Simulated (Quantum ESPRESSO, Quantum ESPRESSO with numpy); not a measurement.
# Carriers in CdH2 (invented, CdI2 type), part 6 of 6

Wanted: the gap, valleys, effective masses and constant-relaxation-time transport of CdH2 (invented, CdI2 type).

Quantum ESPRESSO 7.5; DFT PBE, scalar-relativistic, plane waves, SG15 norm-conserving pseudopotentials.

So far. Step 4 (Ground state): At this level the gap is 1.63 eV on the k-mesh of the self-consistent run, which can miss the band edges. Step 6 (Bands along a path): On this path the gap is indirect, 1.63 eV, with the valence top between K and Γ and the conduction bottom at K. The least direct gap is 2.47 eV. The relaxed cell has a = 3.170, c = 5.156 Å (conventional setting).

## (9) Effective masses

Central differences along 13 directions give the curvature at each extremum. Two step lengths are used, which the caption names.

Input file bands.in:

```
 &control
  verbosity = 'high'
    calculation='bands',
    prefix='x',
    outdir='./tmp',
    pseudo_dir='./pseudo',
 /
 &system
  nbnd = 20
    ibrav=0,
    nat=3,
    ntyp=2,
    ecutwfc=60.0,
    occupations='fixed',
 /
 &electrons
  diago_full_acc = .true.
  diago_thr_init = 1.0d-9
    conv_thr=1.0d-12,
    mixing_beta=0.7,
    electron_maxstep=100,
 /
ATOMIC_SPECIES
 Cd    112.4140  Cd.upf
 H       1.0080  H.upf
CELL_PARAMETERS angstrom
     3.169670941    0.000000000    0.000000000
    -1.584835470    2.745015557    0.000000000
     0.000000000    0.000000000    5.156278578
ATOMIC_POSITIONS crystal
 Cd     0.000000000   0.000000000   0.000000000
 H      0.333333333   0.666666667   0.197676118
 H      0.666666667   0.333333333   0.802323882
K_POINTS crystal
 106
   0.333333333  0.333333333  0.000000000 1
   0.353512085  0.323243957  0.000000000 1
   0.333333333  0.350808645  0.000000000 1
   0.333333333  0.333333333  0.032825889 1
   0.347601866  0.338555979  0.000000000 1
   0.347601866  0.313842156  0.000000000 1
   0.347601866  0.326199067  0.023211409 1
   0.347601866  0.326199067 -0.023211409 1
      [... 98 more points cut here ...]
```

Run with:

```
OMP_NUM_THREADS=1 mpirun -n 4 pw.x -nk 4 -in bands.in > bands.out
```

The log of the run:

```text
[banner, memory and clock lines left out]
Program PWSCF v.7.5

     Atomic positions and unit cell read from directory:
     ./tmp/x.save/

     Message from routine setup:
     using ibrav=0 with symmetry is DISCOURAGED, use correct ibrav instead

     G-vector sticks info

     bravais-lattice index     =            0
     lattice parameter (alat)  =       5.9898  a.u.
     unit-cell volume          =     302.7554 (a.u.)^3
     number of atoms/cell      =            3
     number of atomic types    =            2
     number of electrons       =        22.00
     number of Kohn-Sham states=           20
     kinetic-energy cutoff     =      60.0000  Ry
     charge density cutoff     =     240.0000  Ry
     Exchange-correlation= PBE
                           (   1   4   3   4   0   0   0)

     celldm(1)=   5.989810  celldm(2)=   0.000000  celldm(3)=   0.000000
     celldm(4)=   0.000000  celldm(5)=   0.000000  celldm(6)=   0.000000

     crystal axes: (cart. coord. in units of alat)
               a(1) = (   1.000000   0.000000   0.000000 )
               a(2) = (  -0.500000   0.866025   0.000000 )
               a(3) = (   0.000000   0.000000   1.626755 )

     reciprocal axes: (cart. coord. in units 2 pi/alat)
               b(1) = (  1.000000  0.577350 -0.000000 )
               b(2) = (  0.000000  1.154701  0.000000 )
               b(3) = (  0.000000 -0.000000  0.614721 )

     PseudoPot. # 1 for Cd read from file:
     ./pseudo/Cd.upf
     Pseudo is Norm-conserving, Zval = 20.0
     Using radial grid of  602 points,  6 beta functions with:
                l(1) =   0
                l(2) =   0
                l(3) =   1
                l(4) =   1
                l(5) =   2
                l(6) =   2

     PseudoPot. # 2 for H  read from file:
     ./pseudo/H.upf
     Pseudo is Norm-conserving, Zval =  1.0
     Using radial grid of  602 points,  2 beta functions with:
                l(1) =   0
                l(2) =   0

     atomic species   valence    mass     pseudopotential
     Cd               20.00   112.41400     Cd( 1.00)
     H                 1.00     1.00800     H ( 1.00)

     12 Sym. Ops., with inversion, found

   Cartesian axes

     site n.     atom                  positions (alat units)
         1        Cd     tau(   1) = (   0.0000000   0.0000000   0.0000000  )
         2        H      tau(   2) = (  -0.0000000   0.5773503   0.3215706  )
         3        H      tau(   3) = (   0.5000000   0.2886751   1.3051845  )

   Crystallographic axes

     site n.     atom                  positions (cryst. coord.)
         1        Cd     tau(   1) = (  0.0000000  0.0000000  0.0000000  )
         2        H      tau(   2) = (  0.3333333  0.6666667  0.1976761  )
         3        H      tau(   3) = (  0.6666667  0.3333333  0.8023239  )

     number of k points=   106
                       cart. coord. in units 2pi/alat
        k(    1) = (   0.3333333   0.5773503   0.0000000), wk =   0.0188679
        k(    2) = (   0.3535121   0.5773503   0.0000000), wk =   0.0188679
        k(    3) = (   0.3333333   0.5975290   0.0000000), wk =   0.0188679
        k(    4) = (   0.3333333   0.5773503   0.0201788), wk =   0.0188679
        k(    5) = (   0.3476019   0.5916188   0.0000000), wk =   0.0188679
        k(    6) = (   0.3476019   0.5630817   0.0000000), wk =   0.0188679
        [...]

                       cryst. coord.
        k(    1) = (   0.3333333   0.3333333   0.0000000), wk =   0.0188679
        k(    2) = (   0.3535121   0.3232440   0.0000000), wk =   0.0188679
        k(    3) = (   0.3333333   0.3508086   0.0000000), wk =   0.0188679
        k(    4) = (   0.3333333   0.3333333   0.0328259), wk =   0.0188679
        k(    5) = (   0.3476019   0.3385560   0.0000000), wk =   0.0188679
        k(    6) = (   0.3476019   0.3138422   0.0000000), wk =   0.0188679
        [...]

     Dense  grid:    19027 G-vectors     FFT dimensions: (  30,  30,  50)

     Dynamical RAM for                 wfc:       0.73 MB

     Dynamical RAM for     wfc (w. buffer):       0.73 MB

     Dynamical RAM for           str. fact:       0.58 MB

     Dynamical RAM for           local pot:       0.00 MB

     Dynamical RAM for          nlocal pot:       0.80 MB

     Dynamical RAM for                qrad:       2.49 MB

     Dynamical RAM for          rho,v,vnew:       1.90 MB

     Dynamical RAM for           G-vectors:       1.23 MB

     Dynamical RAM for          h,s,v(r/c):       0.07 MB

     Dynamical RAM for          <psi|beta>:       0.01 MB

     Dynamical RAM for                 psi:       1.45 MB

     Dynamical RAM for                hpsi:       1.45 MB

     Dynamical RAM for      wfcinit/wfcrot:       1.46 MB

     The potential is recalculated from file :
     ./tmp/x.save/charge-density

     Starting wfcs are random

     Band Structure Calculation
     Davidson diagonalization with overlap

     Computing kpt #:     1  of    27 on this pool

     Computing kpt #:     2  of    27 on this pool

     Computing kpt #:     3  of    27 on this pool

     Computing kpt #:     4  of    27 on this pool

     Computing kpt #:     5  of    27 on this pool

     Computing kpt #:     6  of    27 on this pool

     Computing kpt #:     7  of    27 on this pool

     Computing kpt #:     8  of    27 on this pool

     Computing kpt #:     9  of    27 on this pool

     Computing kpt #:    10  of    27 on this pool

     Computing kpt #:    11  of    27 on this pool

     Computing kpt #:    12  of    27 on this pool

     Computing kpt #:    13  of    27 on this pool

     Computing kpt #:    14  of    27 on this pool

     Computing kpt #:    15  of    27 on this pool

     Computing kpt #:    16  of    27 on this pool

[...]
Computing kpt #:    20  of    27 on this pool

     Computing kpt #:    21  of    27 on this pool

     Computing kpt #:    22  of    27 on this pool

     Computing kpt #:    23  of    27 on this pool

     Computing kpt #:    24  of    27 on this pool

     Computing kpt #:    25  of    27 on this pool

     Computing kpt #:    26  of    27 on this pool

     Computing kpt #:    27  of    27 on this pool

     ethr =  1.00E-09,  avg # of iterations = 26.9

     End of band structure calculation

          k = 0.3333 0.5774 0.0000 (  2400 PWs)   bands (ev):

   -96.3772 -57.4329 -57.4329 -57.4120  -2.7369  -2.7369  -2.2873  -2.2873
    -2.0077   4.0577   4.0577   6.8923  12.0436  12.0436  12.5944  15.9233
    15.9233  17.3174  25.8183  25.8183

          k = 0.3535 0.5774 0.0000 (  2396 PWs)   bands (ev):

   -96.3772 -57.4336 -57.4322 -57.4120  -2.7814  -2.6916  -2.3141  -2.2612
    -2.0063   3.8409   4.2533   6.9186  11.8955  12.1011  12.7048  15.6908
    16.1314  17.3638  25.5569  25.9561

          k = 0.3333 0.5975 0.0000 (  2394 PWs)   bands (ev):

   -96.3772 -57.4336 -57.4322 -57.4120  -2.7830  -2.6901  -2.3153  -2.2598
    -2.0065   3.8497   4.2438   6.9193  11.9219  12.0672  12.7122  15.7103
    16.1054  17.3704  25.5186  25.9918

          k = 0.3333 0.5774 0.0202 (  2394 PWs)   bands (ev):

   -96.3772 -57.4329 -57.4329 -57.4120  -2.7370  -2.7370  -2.2874  -2.2874
    -2.0076   4.0587   4.0587   6.8949  12.0288  12.0288  12.5723  15.9523
    15.9523  17.3549  25.7908  25.7908

     [... levels at further points cut ...]
          k = 0.2596 0.3859-0.0233 (  2373 PWs)   bands (ev):

   -96.3775 -57.4350 -57.4252 -57.4125  -2.9862  -2.4721  -2.4156  -2.1759
    -1.9097   1.2575   5.2599   8.6947  10.6959  12.4581  14.0020  15.3997
    18.4008  19.6290  22.3384  24.9822

     XML data file, pseudopotentials, collected wavefunctions
```

Wall time 11 s (4 MPI ranks of Arm Neoverse V1, shared host); peak memory 0.09 GiB.

Numbers from this step:

```yaml
gap: 1.601 eV
least_direct_gap_at_the_extrema: 2.835 eV
```

Principal masses from central differences at 0.008 and 0.03 1/Å; none where several bands meet, where no mass tensor could be fitted or where the gap at the point is too small for a parabola; 0.04 and 0.08 1/Å away from Γ, extrapolated to zero step, since the plane-wave count jumps with k. Band extrema:

| band | point | k1 | k2 | k3 | valleys in the zone | degeneracy | E - E_VBM (eV) | direct gap there (eV) | m1 (m_e) | m2 (m_e) | m3 (m_e) | DOS mass of one valley (m_e) | conductivity mass (m_e) | non-parabolicity (1/eV) |
| --- | --- | --- | --- | --- | --- | --- | --- | --- | --- | --- | --- | --- | --- | --- |
| conduction | K | 0.3333 | 0.3333 | 0 | 2 | 1 | 1.601 | 2.835 | 0.224 | 0.224 | 2.37 | 0.493 | 0.321 | - |
| valence | Γ-K 0.71 | 0.2363 | 0.2363 | 0 | 6 | 1 | 0 | 3.29 | 0.353 | 0.651 | 2.18 | 0.794 | 0.621 | - |

Cartesian directions of the cell. Directional masses, by row:

| band | point | branch from the edge | offset from the edge (eV) | m along 100 (m_e) | m along 010 (m_e) | m along 001 (m_e) | m along 110 (m_e) | m along 101 (m_e) | m along 011 (m_e) | m along 111 (m_e) |
| --- | --- | --- | --- | --- | --- | --- | --- | --- | --- | --- |
| conduction | K | 1 | 0 | 0.224 | 0.224 | 2.38 | 0.224 | 0.41 | 0.41 | 0.321 |
| valence | Γ-K 0.71 | 1 | 0 | 0.544 | 0.4 | 2.05 | 0.365 | 0.991 | 0.63 | 0.513 |

The band alignment (eV, zero at the valence-band maximum):

|  | energy (eV) |
| --- | --- |
| conduction K | 1.60 |
| valence Γ-K 0.71 | 0.00 |

The refined gap is 1.601 eV, 33 meV under the value on the ground-state mesh, which misses an extremum.

## (10) Transport from the interpolated bands

Boltzmann transport with one relaxation time: doping only moves the chemical potential, and τ drops out of the Seebeck and Hall coefficients.

This step: DFT PBE, scalar-relativistic, plane waves, SG15 norm-conserving pseudopotentials (Quantum ESPRESSO with numpy post-processing).

Numbers from this step:

| Quantity | Value |
| --- | --- |
| hole density-of-states mass at 300 K | 2.76 m_e, all valleys |
| electron density-of-states mass at 300 K | 0.793 m_e, all valleys; rough where light |
| gap used | 1.601 eV |

Rigid bands, constant relaxation time; rows that the mesh does not resolve are left out; y agrees with x. Transport, by row, the first 40 of 46 rows:

| T (K) | doping (cm^-3, + holes) | mu - E_VBM (eV) | S x (uV/K) | S z (uV/K) | sigma/tau x (1/(Ω m s)) | sigma/tau z (1/(Ω m s)) | kappa_e/tau x (W/(m K s)) | kappa_e/tau z (W/(m K s)) | S² sigma/tau x (W/(m K² s)) | S² sigma/tau z (W/(m K² s)) | R_H, B along z (cm³/C) | Lorenz number (1e-8 V²/K²) | conductivity mass (m_e) | minority/majority carriers | mean S with tau ~ 1/DOS (uV/K) |
| --- | --- | --- | --- | --- | --- | --- | --- | --- | --- | --- | --- | --- | --- | --- | --- |
| 300 | -1.00e21 | 1.979 | -29.3 | 4.9 | 1.02e20 | 3.30e18 | 7.23e14 | 2.36e13 | 8.76e10 | 78400000 | -0.00621 | 2.37 | 0.408 | 6.50e-35 | -23.1 |
| 300 | -3.00e20 | 1.79 | -60.1 | -40.9 | 3.39e19 | 2.45e18 | 2.40e14 | 1.54e13 | 1.23e11 | 4.09e9 | -0.0207 | 2.35 | 0.361 | 3.30e-31 | -28.7 |
| 300 | -1.00e19 | 1.592 | -271.4 | -264.5 | 1.21e18 | 1.08e17 | 6.99e12 | 5.75e11 | 8.94e10 | 7.58e9 | -0.622 | 1.91 | 0.333 | 2.10e-26 | -222.2 |
| 300 | -3.00e18 | 1.557 | -372 | -365.4 | 3.65e17 | 3.27e16 | 2.07e12 | 1.71e11 | 5.05e10 | 4.37e9 | -2.07 | 1.88 | 0.333 | 2.70e-25 | -321.5 |
| 300 | -1.00e18 | 1.528 | -465.7 | -459.2 | 1.22e17 | 1.09e16 | 6.87e11 | 5.69e10 | 2.64e10 | 2.30e9 | -6.22 | 1.87 | 0.332 | 2.50e-24 | -414.9 |
| 300 | -1.00e17 | 1.468 | -663.7 | -657.3 | 1.22e16 | 1.09e15 | 6.86e10 | 5.68e9 | 5.36e9 | 4.72e8 | -62.2 | 1.87 | 0.332 | 2.50e-22 | -612.7 |
| 300 | 1.00e17 | 0.1822 | 827.2 | 820.3 | 5.96e15 | 1.28e15 | 3.46e10 | 6.89e9 | 4.08e9 | 8.62e8 | 50.4 | 1.92 | 0.64 | 2.50e-22 | 773.1 |
| 300 | 1.00e18 | 0.1226 | 628.8 | 621.9 | 5.96e16 | 1.28e16 | 3.46e11 | 6.89e10 | 2.36e10 | 4.95e9 | 5.04 | 1.92 | 0.64 | 2.50e-24 | 574.8 |
| 300 | 3.00e18 | 0.0941 | 534.3 | 527.4 | 1.79e17 | 3.84e16 | 1.04e12 | 2.07e11 | 5.11e10 | 1.07e10 | 1.68 | 1.92 | 0.64 | 2.80e-25 | 480.3 |
| 300 | 1.00e19 | 0.0624 | 431.1 | 424.1 | 5.96e17 | 1.28e17 | 3.47e12 | 6.91e11 | 1.11e11 | 2.30e10 | 0.504 | 1.93 | 0.64 | 2.50e-26 | 377.3 |
| 300 | 3.00e19 | 0.0325 | 337.9 | 330.8 | 1.79e18 | 3.83e17 | 1.05e13 | 2.08e12 | 2.04e11 | 4.19e10 | 0.168 | 1.94 | 0.641 | 2.60e-27 | 284.8 |
| 300 | 1.00e20 | -0.0038 | 239.1 | 231.8 | 5.95e18 | 1.26e18 | 3.57e13 | 7.06e12 | 3.40e11 | 6.78e10 | 0.05 | 1.99 | 0.643 | 1.90e-28 | 187.9 |
| 300 | 3.00e20 | -0.0463 | 157.7 | 149.7 | 1.77e19 | 3.68e18 | 1.12e14 | 2.17e13 | 4.40e11 | 8.24e10 | 0.0163 | 2.1 | 0.649 | 1.20e-29 | 109.9 |
| 300 | 1.00e21 | -0.1187 | 90.7 | 80.2 | 5.72e19 | 1.11e19 | 3.97e14 | 7.16e13 | 4.71e11 | 7.15e10 | 0.00452 | 2.3 | 0.674 | 2.20e-31 | 46.6 |
| 600 | -1.00e21 | 1.975 | -54.4 | 0.9 | 1.01e20 | 3.21e18 | 1.33e15 | 3.95e13 | 2.98e11 | 2580000 | -0.00621 | 2.19 | 0.413 | 9.20e-18 | -39.3 |
| 600 | -3.00e20 | 1.775 | -111.5 | -72.4 | 3.33e19 | 2.13e18 | 4.28e14 | 2.01e13 | 4.13e11 | 1.12e10 | -0.0207 | 2.13 | 0.369 | 1.50e-15 | -66 |
| 600 | -1.00e20 | 1.665 | -180.4 | -153.1 | 1.15e19 | 8.70e17 | 1.41e14 | 7.77e12 | 3.75e11 | 2.04e10 | -0.0621 | 2.02 | 0.354 | 3.70e-14 | -128 |
| 600 | -3.00e19 | 1.582 | -273.1 | -249.8 | 3.51e18 | 2.79e17 | 4.12e13 | 2.41e12 | 2.61e11 | 1.74e10 | -0.207 | 1.94 | 0.348 | 6.20e-13 | -217.1 |
| 600 | -1.00e19 | 1.518 | -364.4 | -342.2 | 1.17e18 | 9.47e16 | 1.36e13 | 8.08e11 | 1.56e11 | 1.11e10 | -0.622 | 1.91 | 0.346 | 6.30e-12 | -307.2 |
| 600 | -3.00e18 | 1.454 | -466.9 | -445.2 | 3.53e17 | 2.86e16 | 4.06e12 | 2.43e11 | 7.69e10 | 5.67e9 | -2.07 | 1.9 | 0.346 | 7.30e-11 | -409.3 |
| 600 | -1.00e18 | 1.397 | -561.2 | -539.6 | 1.18e17 | 9.55e15 | 1.35e12 | 8.10e10 | 3.70e10 | 2.78e9 | -6.22 | 1.9 | 0.345 | 6.70e-10 | -503.4 |
| 600 | -1.00e17 | 1.277 | -759.5 | -737.9 | 1.18e16 | 9.56e14 | 1.35e11 | 8.10e9 | 6.78e9 | 5.21e8 | -62.2 | 1.89 | 0.345 | 6.70e-8 | -701.6 |
| 600 | 1.00e17 | 0.4233 | 932.1 | 913.5 | 5.72e15 | 1.12e15 | 7.04e10 | 1.14e10 | 4.97e9 | 9.32e8 | 45.9 | 2.02 | 0.673 | 6.70e-8 | 862.7 |
| 600 | 1.00e18 | 0.3042 | 733.7 | 715.1 | 5.72e16 | 1.12e16 | 7.04e11 | 1.14e11 | 3.08e10 | 5.71e9 | 4.59 | 2.02 | 0.673 | 6.70e-10 | 664.3 |
| 600 | 3.00e18 | 0.2473 | 639.1 | 620.5 | 1.72e17 | 3.35e16 | 2.11e12 | 3.41e11 | 7.01e10 | 1.29e10 | 1.53 | 2.02 | 0.673 | 7.50e-11 | 569.7 |
| 600 | 1.00e19 | 0.1848 | 535.5 | 516.9 | 5.72e17 | 1.12e17 | 7.04e12 | 1.14e12 | 1.64e11 | 2.98e10 | 0.459 | 2.02 | 0.673 | 6.70e-12 | 466.2 |
| 600 | 3.00e19 | 0.127 | 441.5 | 422.8 | 1.72e18 | 3.34e17 | 2.12e13 | 3.41e12 | 3.34e11 | 5.97e10 | 0.153 | 2.02 | 0.674 | 7.30e-13 | 372.3 |
| 600 | 1.00e20 | 0.0616 | 339.9 | 320.9 | 5.70e18 | 1.10e18 | 7.07e13 | 1.14e13 | 6.59e11 | 1.14e11 | 0.0455 | 2.04 | 0.676 | 6.20e-14 | 271 |
| 600 | 3.00e20 | -0.0039 | 251.2 | 231.3 | 1.70e19 | 3.22e18 | 2.14e14 | 3.39e13 | 1.07e12 | 1.72e11 | 0.0149 | 2.07 | 0.682 | 5.80e-15 | 182.9 |
| 600 | 1.00e21 | -0.0933 | 165.6 | 143.3 | 5.52e19 | 9.85e18 | 7.14e14 | 1.10e14 | 1.51e12 | 2.02e11 | 0.00416 | 2.13 | 0.703 | 3.10e-16 | 99.2 |
| 900 | -1.00e21 | 1.967 | -77.1 | -9.4 | 9.86e19 | 3.01e18 | 1.80e15 | 4.61e13 | 5.85e11 | 2.68e8 | -0.00623 | 2.02 | 0.422 | 7.10e-12 | -54.5 |
| 900 | -3.00e20 | 1.75 | -150.7 | -97.2 | 3.24e19 | 1.80e18 | 5.68e14 | 2.02e13 | 7.35e11 | 1.70e10 | -0.0207 | 1.93 | 0.381 | 3.90e-10 | -102.4 |
| 900 | -1.00e20 | 1.623 | -230.6 | -186.3 | 1.11e19 | 7.29e17 | 1.90e14 | 7.57e12 | 5.92e11 | 2.53e10 | -0.0623 | 1.88 | 0.368 | 6.00e-9 | -174.4 |
| 900 | -3.00e19 | 1.513 | -328.2 | -287.5 | 3.38e18 | 2.33e17 | 5.69e13 | 2.36e12 | 3.64e11 | 1.93e10 | -0.208 | 1.85 | 0.363 | 8.30e-8 | -269.1 |
| 900 | -1.00e19 | 1.423 | -421 | -381.3 | 1.13e18 | 7.92e16 | 1.89e13 | 7.95e11 | 2.00e11 | 1.15e10 | -0.623 | 1.84 | 0.361 | 7.90e-7 | -361.1 |
| 900 | -3.00e18 | 1.328 | -524.1 | -484.7 | 3.40e17 | 2.39e16 | 5.68e12 | 2.40e11 | 9.33e10 | 5.62e9 | -2.08 | 1.83 | 0.361 | 9.00e-6 | -463.9 |
| 900 | -1.00e18 | 1.242 | -618.5 | -579.1 | 1.13e17 | 7.99e15 | 1.91e12 | 8.31e10 | 4.33e10 | 2.68e9 | -6.23 | 1.85 | 0.36 | 8.20e-5 | -558.3 |
| 900 | -1.00e17 | 1.064 | -807.7 | -756.5 | 1.15e16 | 8.14e14 | 3.87e11 | 4.03e10 | 7.48e9 | 4.66e8 | -61.2 | 3.81 | 0.359 | 0.0081 | -754.8 |
| 900 | 1.00e17 | 0.6902 | 957.7 | 953.5 | 5.56e15 | 9.65e14 | 4.97e11 | 4.04e10 | 5.10e9 | 8.78e8 | 37.1 | 9.51 | 0.705 | 0.0081 | 696.5 |
| 900 | 1.00e18 | 0.5122 | 796.5 | 770.2 | 5.43e16 | 9.51e15 | 9.56e11 | 1.34e11 | 3.44e10 | 5.64e9 | 4.09 | 1.93 | 0.716 | 8.20e-5 | 719.8 |

Mean of the diagonal. Seebeck coefficient against p-type doping:

| p-type doping (cm^-3) | 300 K (μV/K) | 600 K (μV/K) | 900 K (μV/K) |
| --- | --- | --- | --- |
| 1.0e17 | 825 | 926 | 956 |
| 1.0e18 | 626 | 728 | 788 |
| 3.0e18 | 532 | 633 | 693 |
| 1.0e19 | 429 | 529 | 590 |
| 3.0e19 | 336 | 435 | 495 |
| 1.0e20 | 237 | 334 | 393 |
| 3.0e20 | 155 | 244 | 301 |
| 1.0e21 | 87.2 | 158 | 206 |

The density of states by energy, zero at the valence-band maximum; read off at these points:

energy (eV), density of states (states/eV/cell) and a bar:
```
    -1.40       0.50 #######
    -1.20       0.45 ######
    -1.00       0.54 #######
    -0.80       1.69 #######################
    -0.72       2.09 #############################
    -0.60       2.05 ############################
    -0.52       2.20 ##############################
    -0.44       2.11 #############################
    -0.40       1.76 ########################
    -0.20       0.93 #############
     0.00       0.04 #
     0.20       0.00 
     0.40       0.00 
     0.60       0.00 
     0.80       0.00 
     1.00       0.00 
     1.20       0.00 
     1.40       0.00 
     1.60       0.00 
     1.80       0.11 #
     2.00       0.21 ###
     2.20       0.23 ###
     2.40       0.25 ###
     2.60       0.40 #####
     2.80       0.60 ########
     2.92       1.21 ################
     3.00       1.19 ################
```

Settings: bands on 18×18×8 points, 1515 star functions (5 a point), sums on 90×90×48; no shift of the gap.

The thermal density-of-states mass of electrons, 0.79 mₑ, agrees with 0.78 mₑ from the curvature and the valley count.

## (11) What came out

```
gap                                                      : 1.601 eV, indirect
valence-band maximum                                     : Γ–K at 0.71
conduction-band minimum                                  : K
electron masses (mₑ)                                     : 0.224, 0.224, 2.37
electron valleys                                         : 2
hole masses (mₑ)                                         : 0.353, 0.651, 2.18
hole valleys                                             : 6
Seebeck coefficient at 300 K, n-type 1e19 cm⁻³ (x, y, z) : -271, -271, -264 µV/K
Seebeck coefficient at 300 K, p-type 1e19 cm⁻³ (x, y, z) : 431, 431, 424 µV/K
```

What this shows: CdH2 (invented, CdI2 type) has an indirect gap of 1.60 eV at this level, from Γ–K at 0.71 to K, with conductivity masses of 0.32 mₑ (from the curvature) for electrons and 0.62 mₑ for holes. The conduction valley is strongly anisotropic: its heaviest mass is 11 times its lightest. Between 1e17 and 1e18 cm⁻³ the Seebeck coefficient of holes falls by 198 µV/K, the (k/e) ln 10 = 198 µV/K a decade of a non-degenerate gas. Semilocal functionals usually give gaps that are too small, and light masses that are too light along with them. Spin–orbit coupling is left out, which can shift and split bands of the heavier elements. The structure was built on a prototype and is not known to exist; its stability against other structures was not tested.

[Launcher and loader lines and one remark on files are left out of these logs.]

[Logs are printed without paths, hosts, clocks, repeated set-up lines and the standing remarks that a program may print on its own settings, such as how far it seeks lower states.]

[Hosts, paths, dates, database ids (printed as entryN), source tags and the programs' standing remarks are cut or masked in the printed files.]
